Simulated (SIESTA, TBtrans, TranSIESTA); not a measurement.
## Transport through 1 layer of Au in Nb(100), on the host's in-plane sites, first of a series

How does the conductance change along a series of junctions, the first being 1 layer of Au in Nb(100), on the host's in-plane sites? The current runs along the third cell vector; the first and last atoms are layers of the leads.

Calculated with SIESTA 5.4.2, TranSIESTA 5.4.2 and TBtrans 5.4.2; PBE, numerical atomic orbitals (DZP), PseudoDojo norm-conserving files converted to PSML; Green functions with half-infinite leads, in the first sound run; inputs show where later runs differ.

## (1) The starting structure

The cell holds 14 atoms: 13 Nb and 1 Au. Cell: a = 3.320 Å, b = 3.320 Å, c = 23.225 Å, α = 90.0°, β = 90.0°, γ = 90.0°. Regions: left electrode layer, 4 atoms (4 Nb); scattering region, 6 atoms (5 Nb and 1 Au); right electrode layer, 4 atoms (4 Nb). The structure's axis is c.

Structure file:

```xyz
14
Lattice="3.3200 0.0000 0.0000 0.0000 3.3200 0.0000 0.0000 0.0000 23.2246" Properties=species:S:1:pos:R:3 pbc="T T T"
Nb    0.0000    0.0000    0.8300
Nb    1.6600    1.6600    2.4900
Nb    0.0000    0.0000    4.1500
Nb    1.6600    1.6600    5.8100
Nb    0.0000    0.0000    7.4700
Nb    1.6600    1.6600    9.1300
Au    0.0000    0.0000   10.7823
Nb    1.6600    1.6600   12.4346
Nb    0.0000    0.0000   14.0946
Nb    1.6600    1.6600   15.7546
Nb    0.0000    0.0000   17.4146
Nb    1.6600    1.6600   19.0746
Nb    0.0000    0.0000   20.7346
Nb    1.6600    1.6600   22.3946
```

## (2) The electrode

The half-infinite leads enter through self-energies, which come from the Hamiltonian of one bulk principal layer. This run also gives the lead's Fermi level, to which the junction is matched.

Input file ELEC.fdf:

```
SystemLabel ELEC
NumberOfAtoms 4
NumberOfSpecies 2
%block ChemicalSpeciesLabel
  1 41 Nb
  2 79 Au
%endblock ChemicalSpeciesLabel
LatticeConstant 1.0 Ang
%block LatticeVectors
  3.320000 0.000000 0.000000
  0.000000 3.320000 0.000000
  0.000000 0.000000 6.640000
%endblock LatticeVectors
AtomicCoordinatesFormat Ang
%block AtomicCoordinatesAndAtomicSpecies
  0.000000 0.000000 0.830000 1
  1.660000 1.660000 2.490000 1
  0.000000 0.000000 4.150000 1
  1.660000 1.660000 5.810000 1
%endblock AtomicCoordinatesAndAtomicSpecies
XC.Functional GGA
XC.Authors PBE
PAO.BasisSize DZP
PAO.EnergyShift 0.01 Ry
PAO.SplitNorm 0.15
Mesh.Cutoff 300 Ry
ElectronicTemperature 300 K
Spin non-polarized
MaxSCFIterations 200
SCF.MustConverge true
SCF.DM.Tolerance 0.0001
SCF.H.Tolerance 0.001 eV
SCF.Mixer.Method Pulay
SCF.Mixer.Weight 0.05
SCF.Mixer.History 10
WriteMullikenPop 1
%block kgrid.MonkhorstPack
  8 0 0 0.0
  0 8 0 0.0
  0 0 14 0.0
%endblock kgrid.MonkhorstPack
Diag.ParallelOverK true
TS.HS.Save true
TS.DE.Save true
```

Run with:

```sh
OMP_NUM_THREADS=1 mpirun -n 4 siesta ELEC.fdf > s0.lead.out
```

The program printed:

```text
[set-up: chosen lines alone; mixer, timer, moment and ruler lines and repeats of a warning are left out throughout]
                           *  WELCOME TO SIESTA  *
reinit: Reading from file ELEC.fdf
reinit: System Label: ELEC
Semicore shell(s) with  8 electrons included in the valence for Nb
Semicore shell(s) with  8 electrons included in the valence for Au
%block PAO.Basis                 # Define Basis set
# WARNING: This information might be incomplete!
Nb                    5                    # Species label, number of l-shells
 n=4   0   1                         # n, l, Nzeta
   3.051
   1.000
 n=5   0   2                         # n, l, Nzeta
   7.969      5.996
   1.000      1.000
 n=4   1   1                         # n, l, Nzeta
   3.497
   1.000
 n=5   1   1                         # n, l, Nzeta
   7.969
   1.000
 n=4   2   2                         # n, l, Nzeta
   6.142      4.248
   1.000      1.000
Au                    5                    # Species label, number of l-shells
 n=5   0   1                         # n, l, Nzeta
   2.437
   1.000
 n=6   0   2                         # n, l, Nzeta
   6.130      4.444
   1.000      1.000
 n=5   1   1                         # n, l, Nzeta
   2.867
   1.000
 n=6   1   1                         # n, l, Nzeta
   6.130
   1.000
 n=5   2   2                         # n, l, Nzeta
   4.668      3.122
   1.000      1.000
%endblock PAO.Basis
siesta: System type = bulk
initatomlists: Number of atoms, orbitals, and projectors:      4    76    72
redata: Spin configuration                          = none
redata: Mesh Cutoff                                 =   300.0000 Ry
redata: Max. number of SCF Iter                     =      200
Total number of electrons:    52.000000
siesta: k-grid: Number of k-points = 488
Attempting to read DM from file... Failed...
InitMesh: MESH = 36 x 36 x 72 = 93312
InitMesh: Mesh cutoff (required, used) =   300.000   324.961 Ry
[...]
iscf     Eharris(eV)        E_KS(eV)     FreeEng(eV)     dDmax    Ef(eV) dHmax(eV)
   scf:    1    -6754.070639    -6773.081475    -6773.093481  0.526254 -3.114716  5.686285
   scf:    2    -6774.182425    -6773.636657    -6773.648415  0.037986 -3.201738  5.223705
   scf:    3    -6778.350774    -6776.643032    -6776.654713  0.345090 -4.168446  0.108841
   scf:    4    -6776.640636    -6776.643887    -6776.656097  0.016405 -4.121318  0.179171
   scf:    5    -6776.647323    -6776.646011    -6776.658096  0.006923 -4.192911  0.007949
   scf:    6    -6776.646003    -6776.646008    -6776.658097  0.000390 -4.187787  0.004258
   scf:    7    -6776.646025    -6776.646017    -6776.658099  0.000296 -4.189107  0.000331
mix: Pulay -- inversion failed, > SVD [rank/size] 3 / 6
   scf:    8    -6776.646017    -6776.646017    -6776.658099  0.000004 -4.189087  0.000284
SCF Convergence by DM+H criterion
max |DM_out - DM_in|         :     0.0000039908
max |H_out - H_in|      (eV) :     0.0002842324
SCF cycle converged after 8 iterations
[...]
siesta: E_KS(eV) =            -6776.6460
[...]
Max    0.000000    constrained
[...]
siesta: Final energy (eV):
siesta:  Band Struct. =   -1416.635031
siesta:       Kinetic =    1967.028169
siesta:       Hartree =     814.526539
siesta:         Edftu =       0.000000
siesta:       Eso     =       0.000000
siesta:    Ext. field =       0.000000
siesta:         Exch. =   -1319.480680
siesta:         Corr. =     -99.450600
siesta:     Bulk bias =       0.000000
siesta:   Exch.-corr. =   -1418.931280
siesta:  Ion-electron =   -3940.577686
siesta:       Ion-ion =   -4198.691760
siesta:       Ekinion =       0.000000
siesta: D3 dispersion =       0.000000
siesta:         Total =   -6776.646017
siesta:         Fermi =      -4.189087
[...]
WARNING: BASIS_ENTHALPY and BASIS_HARRIS_ENTHALPY files are deprecated. They will be removed in future releases.
[...]
Mulliken Atomic Populations:
Atom #   charge [q] valence [e]  Species
     1     0.000000   13.000000  Nb
     2    -0.000000   13.000000  Nb
     3     0.000000   13.000000  Nb
     4    -0.000000   13.000000  Nb
--------------------
 Total     0.000000
[...]
Job completed
Job completed
```

It took 14 s on 4 MPI ranks of Arm Neoverse V1, shared host; peak memory 0.75 GiB.

This step gave:

```
free energy                                    : -6776.6581 eV
Fermi energy                                   : -4.189 eV
orbitals                                       : 76
largest coupling past the next principal layer : 0 eV
```

SIESTA lists orbital radii in bohr. The longest on the lead's atoms, 7.97 bohr, is 4.22 Å, so two such orbitals overlap up to 8.43 Å; the nearest atoms of layers two apart are 8.63 Å apart. The projectors of the pseudopotentials let the Hamiltonian reach a little farther than the overlap.

The open system couples each principal layer to its neighbours alone. The stored Hamiltonian has no element past the next layer.

## (3) Self-consistent junction, 0 V, 14 atoms, case layers 1

This step: PBE, numerical atomic orbitals (DZP), PseudoDojo norm-conserving files converted to PSML; open system by non-equilibrium Green functions (TranSIESTA 5.4.2).

The scattering region is made self-consistent with the leads attached; the density comes from a contour in the complex plane, and the charge is free to flow in or out.

Input file DEV.fdf:

```
SystemLabel DEV
NumberOfAtoms 14
NumberOfSpecies 2
%block ChemicalSpeciesLabel
  1 41 Nb
  2 79 Au
%endblock ChemicalSpeciesLabel
LatticeConstant 1.0 Ang
%block LatticeVectors
  3.320000 0.000000 0.000000
  0.000000 3.320000 0.000000
  0.000000 0.000000 23.224644
%endblock LatticeVectors
AtomicCoordinatesFormat Ang
%block AtomicCoordinatesAndAtomicSpecies
  0.000000 0.000000 0.830000 1
  1.660000 1.660000 2.490000 1
  0.000000 0.000000 4.150000 1
  1.660000 1.660000 5.810000 1
  0.000000 0.000000 7.470000 1
  1.660000 1.660000 9.130000 1
  0.000000 0.000000 10.782322 2
  1.660000 1.660000 12.434644 1
  0.000000 0.000000 14.094644 1
  1.660000 1.660000 15.754644 1
  0.000000 0.000000 17.414644 1
  1.660000 1.660000 19.074644 1
  0.000000 0.000000 20.734644 1
  1.660000 1.660000 22.394644 1
%endblock AtomicCoordinatesAndAtomicSpecies
XC.Functional GGA
XC.Authors PBE
PAO.BasisSize DZP
PAO.EnergyShift 0.01 Ry
PAO.SplitNorm 0.15
Mesh.Cutoff 300 Ry
ElectronicTemperature 300 K
Spin non-polarized
MaxSCFIterations 200
SCF.MustConverge true
SCF.DM.Tolerance 0.002
SCF.H.Tolerance 0.03 eV
TS.SCF.DM.Tolerance 0.0001
TS.SCF.H.Tolerance 2.205e-04 Ry
SCF.Mixer.Method Pulay
SCF.Mixer.Weight 0.05
SCF.Mixer.History 10
WriteMullikenPop 1
%block kgrid.MonkhorstPack
  8 0 0 0.0
  0 8 0 0.0
  0 0 2 0.0
%endblock kgrid.MonkhorstPack
%block TS.Elecs
  Left
  Right
%endblock TS.Elecs
%block TS.Elec.Left
  HS ELEC.TSHS
  DM-init bulk
  chemical-potential Left
  semi-inf-direction -A3
  electrode-position 1
  bulk true
  Eta 0.0001 eV
  Out-of-core true
  tbt.Out-of-core false
%endblock TS.Elec.Left
%block TS.Elec.Right
  HS ELEC.TSHS
  DM-init bulk
  chemical-potential Right
  semi-inf-direction +A3
  electrode-position end -1
  bulk true
  Eta 0.0001 eV
  Out-of-core true
  tbt.Out-of-core false
%endblock TS.Elec.Right
%block TS.ChemPots
  Left
  Right
%endblock TS.ChemPots
%block TS.ChemPot.Left
  mu V/2
  contour.eq
    begin
      C-Left
      T-Left
    end
%endblock TS.ChemPot.Left
%block TS.Contour.C-Left
  part circle
  from -130.0 eV + V/2 to -10 kT + V/2
  points 40
  method g-legendre
%endblock TS.Contour.C-Left
%block TS.Contour.T-Left
  part tail
  from prev to inf
  points 10
  method g-fermi
%endblock TS.Contour.T-Left
%block TS.ChemPot.Right
  mu -V/2
  contour.eq
    begin
      C-Right
      T-Right
    end
%endblock TS.ChemPot.Right
%block TS.Contour.C-Right
  part circle
  from -130.0 eV - V/2 to -10 kT - V/2
  points 40
  method g-legendre
%endblock TS.Contour.C-Right
%block TS.Contour.T-Right
  part tail
  from prev to inf
  points 10
  method g-fermi
%endblock TS.Contour.T-Right
TS.Elecs.Neglect.Principal true
TS.Contours.Eq.Pole 2.5 eV
%block TS.Contours.nEq
  neq
%endblock TS.Contours.nEq
%block TS.Contour.nEq.neq
  part line
  from -|V|/2 - 5 kT to |V|/2 + 5 kT
  delta 0.02 eV
  method mid-rule
%endblock TS.Contour.nEq.neq
Diag.ParallelOverK true
SaveElectrostaticPotential true
DM.UseSaveDM true
SolutionMethod transiesta
TS.Voltage 0 eV
TS.SCF.dQ.Converge false
TS.Contours.nEq.Eta 0.005 eV
```

Run with:

```sh
OMP_NUM_THREADS=1 mpirun -n 4 siesta DEV.fdf > s0.scf0.out
```

The program printed:

```text
[set-up: chosen lines alone; mixer, timer, moment and ruler lines and repeats of a warning are left out throughout]
                           *  WELCOME TO SIESTA  *
reinit: Reading from file DEV.fdf
reinit: System Label: DEV
Semicore shell(s) with  8 electrons included in the valence for Nb
Semicore shell(s) with  8 electrons included in the valence for Au
# WARNING: This information might be incomplete!
siesta: System type = bulk
initatomlists: Number of atoms, orbitals, and projectors:     14   266   259
redata: Spin configuration                          = none
redata: Mesh Cutoff                                 =   300.0000 Ry
redata: Max. number of SCF Iter                     =      200
Total number of electrons:   188.000000
siesta: k-grid: Number of k-points = 77
Electrode: Left has very few k-points in the semi-infinite direction, at least 20 is recommended.
ts: Voltage                                         =    0.0000 Volts
ts: Electronic temperature                          =  300.000000 K
ts: Solution method                                 =    BTD
ts:           >> Electrodes <<
ts: >> Left
ts:   Semi-infinite direction for electrode         = negative wrt. E3
ts:   Chemical shift                                =    0.000000 eV
ts:   Electronic temperature                        =  300.000000 K
ts:   Bulk H, S in electrode region                 =    T
ts: >> Right
ts:   Semi-infinite direction for electrode         = positive wrt. E3
ts:   Chemical shift                                =    0.000000 eV
ts:   Electronic temperature                        =  300.000000 K
ts:   Bulk H, S in electrode region                 =    T
ts:            >> Residual contour <<
ts:    Number of poles                              =   16
ts:          >> Equilibrium contour <<
 Left principal cell is perfect!
 Right principal cell is perfect!
Attempting to read DM, EDM from TSDE file... Failed...
Attempting to read DM from file... Failed...
transiesta: Initialization run using siesta
InitMesh: MESH = 36 x 36 x 250 = 324000
InitMesh: Mesh cutoff (required, used) =   300.000   320.246 Ry
[...]
iscf     Eharris(eV)        E_KS(eV)     FreeEng(eV)     dDmax    Ef(eV) dHmax(eV)
   scf:    1   -24982.595635   -25713.024948   -25713.048656  0.932420 -2.767659238.941796
   scf:    2    -2446.421082   -18995.643792   -18995.668355  2.750926 -6.076248**********
   scf:    3   -26947.447872   -25974.588309   -25974.624141  2.404624 -3.068573 73.550329
   scf:    4   -25936.041426   -26025.118542   -26025.145651  0.368198 -3.157799 65.282928
   scf:    5   -26035.112843   -26045.134470   -26045.174250  0.105519 -3.420907 14.786842
   scf:    6   -25890.865775   -26004.177549   -26004.209529  0.470469 -3.712917 83.733265
   scf:    7   -26027.866837   -26016.471379   -26016.504514  0.022642 -3.723587 73.025424
   scf:    8   -25984.410689   -26001.104432   -26001.136337  0.028370 -3.710176 85.971206
   scf:    9   -26071.045532   -26045.230275   -26045.268029  0.132082 -4.247145 35.901295
   scf:   10   -26041.480448   -26043.453213   -26043.489300  0.018339 -4.253373 39.532723
   scf:   11   -26056.617907   -26055.585890   -26055.633310  0.100625 -4.303282  1.609603
   scf:   12   -26053.087955   -26054.692001   -26054.736377  0.014498 -4.305231 11.618019
[... 39 further cycles ...]
ts-scf:   28   -31643.731587   -31643.852554   -31643.852554  0.001454 -4.365936  0.239282
ts-q:         D        E1        C1        E2        C2         dQ
ts-q:    82.283    50.250     1.747    50.250     1.715 -0.562E-02
ts-scf:   29   -31643.496412   -31643.677526   -31643.677526  0.001208 -4.365936  0.046404
ts-q:    82.283    50.250     1.748    50.250     1.714 -0.420E-02
ts-scf:   30   -31643.704137   -31643.690493   -31643.690493  0.000805 -4.365936  0.015385
ts-q:    82.283    50.250     1.747    50.250     1.714 -0.486E-02
ts-scf:   31   -31643.656681   -31643.673752   -31643.673752  0.000514 -4.365936  0.007681
ts-q:    82.284    50.250     1.747    50.250     1.714 -0.433E-02
ts-scf:   32   -31643.702296   -31643.687895   -31643.687895  0.000579 -4.365936  0.005115
ts-q:    82.284    50.250     1.747    50.250     1.714 -0.443E-02
ts-scf:   33   -31643.690670   -31643.689307   -31643.689307  0.000305 -4.365936  0.007106
ts-q:    82.284    50.250     1.747    50.250     1.714 -0.458E-02
ts-scf:   34   -31643.687963   -31643.688672   -31643.688672  0.000176 -4.365936  0.008689
ts-q:    82.284    50.250     1.747    50.250     1.714 -0.444E-02
ts-scf:   35   -31643.697116   -31643.692860   -31643.692860  0.000260 -4.365936  0.002709
ts-q:    82.284    50.250     1.747    50.250     1.714 -0.425E-02
ts-scf:   36   -31643.719890   -31643.706328   -31643.706328  0.000450 -4.365936  0.001795
ts-q:    82.284    50.250     1.747    50.250     1.714 -0.426E-02
ts-scf:   37   -31643.706178   -31643.706256   -31643.706256  0.000124 -4.365936  0.002689
ts-q:    82.284    50.250     1.747    50.250     1.714 -0.438E-02
ts-scf:   38   -31643.702330   -31643.704323   -31643.704323  0.000120 -4.365936  0.001619
ts-q:    82.284    50.250     1.747    50.250     1.714 -0.429E-02
ts-scf:   39   -31643.705907   -31643.705093   -31643.705093  0.000076 -4.365936  0.000360
SCF Convergence by DM+H criterion
max |DM_out - DM_in|         :     0.0000762934
max |H_out - H_in|      (eV) :     0.0003603887
     Q(TS) - Q(dev)          :    -0.0042896339
SCF cycle converged after 39 iterations
[...]
siesta: E_KS(eV) =           -26056.2094
[...]
Max    1.139321    constrained
[...]
Max    0.957202    constrained
[...]
transiesta: Charge distribution, target =    188.00000
Total charge                  [Q]  :    187.99571
Device                        [D]  :     82.28387
Left                          [E1] :    50.25029
Left                 / device [C1] :     1.74727
Right                         [E2] :    50.25029
Right                / device [C2] :     1.71429
Other                         [O]  :      1.74971
Excess charge                [dQ]  : -4.28963E-03
[...]
siesta: Final energy (eV):
siesta:  Band Struct. =   -5350.615868
siesta:       Kinetic =    7535.095259
siesta:       Hartree =    3846.689582
siesta:         Edftu =       0.000000
siesta:       Eso     =       0.000000
siesta:    Ext. field =       0.000000
siesta:         Exch. =   -4953.383632
siesta:         Corr. =    -364.461384
siesta:     Bulk bias =       0.000000
siesta:   Exch.-corr. =   -5317.845016
siesta:  Ion-electron =  -16588.994060
siesta:       Ion-ion =  -15531.155199
siesta:       Ekinion =       0.000000
siesta: D3 dispersion =       0.000000
siesta:         Total =  -26056.209434
ts:         E-dN  =       0.000000
ts:     Band Stru =   -2530.028705
ts:       Kinetic =    3618.947914
ts:      Ion-elec =  -18260.342373
ts:         Total =  -31643.705093
siesta:         Fermi =      -4.365936
siesta: Atomic forces (eV/Ang):
siesta:      1   -0.000000   -0.000000    0.001688
siesta:      2   -0.000001    0.000000   -0.049734
siesta:      3   -0.000019    0.000052   -0.142903
siesta:      4    0.000021   -0.000038    1.139321
siesta:      5   -0.000000   -0.000013   -0.239221
siesta:      6   -0.000001   -0.000000   -0.957202
siesta:      7   -0.000000   -0.000001    0.007912
siesta:      8   -0.000000    0.000001    0.763718
siesta:      9    0.000000   -0.000000   -0.134376
siesta:     10   -0.000001   -0.000010   -0.354681
siesta:     11    0.000017   -0.000027   -0.129646
siesta:     12   -0.000016    0.000043    0.074298
siesta:     13    0.000000   -0.000006    0.020550
siesta:     14   -0.000000    0.000000    0.003582
siesta: ----------------------------------------
siesta:    Tot   -0.000000    0.000000    0.003308
[...]
WARNING: BASIS_ENTHALPY and BASIS_HARRIS_ENTHALPY files are deprecated. They will be removed in future releases.
[...]
Mulliken Atomic Populations:
Atom #   charge [q] valence [e]  Species
     1     0.000022   12.999978  Nb
     2     0.000608   12.999392  Nb
     3    -0.001625   13.001625  Nb
     4     0.002216   12.997784  Nb
     5     0.095615   12.904385  Nb
     6    -0.238949   13.238949  Nb
     7     0.290452   18.709548  Au
     8    -0.239822   13.239822  Nb
     9     0.077744   12.922256  Nb
    10     0.000316   12.999684  Nb
    11     0.015911   12.984089  Nb
    12     0.001576   12.998424  Nb
    13     0.000201   12.999799  Nb
    14     0.000024   12.999976  Nb
--------------------
 Total     0.004290
[...]
Job completed
Job completed
```

Run time: 4.8 min. Hardware: 4 MPI ranks; peak memory 1.1 GiB.

Numbers from this step:

- orbitals: 266
- excess charge of the open region: -0.00429 e

The open region is not held to a fixed charge; it ends 0.0043 electron under neutrality, which is small.

(Part 1 of 4 ends here.)

[Logs are printed without paths, hosts, clocks, repeated set-up lines and the standing remarks that a program may print on its own settings, such as how far it seeks lower states.]

[Hosts, paths, dates, database ids (printed as entryN), source tags and the programs' standing remarks are cut or masked in the printed files.]

[The hand estimate by Mott's formula is printed only where it lies within 25 % of the full integral.]
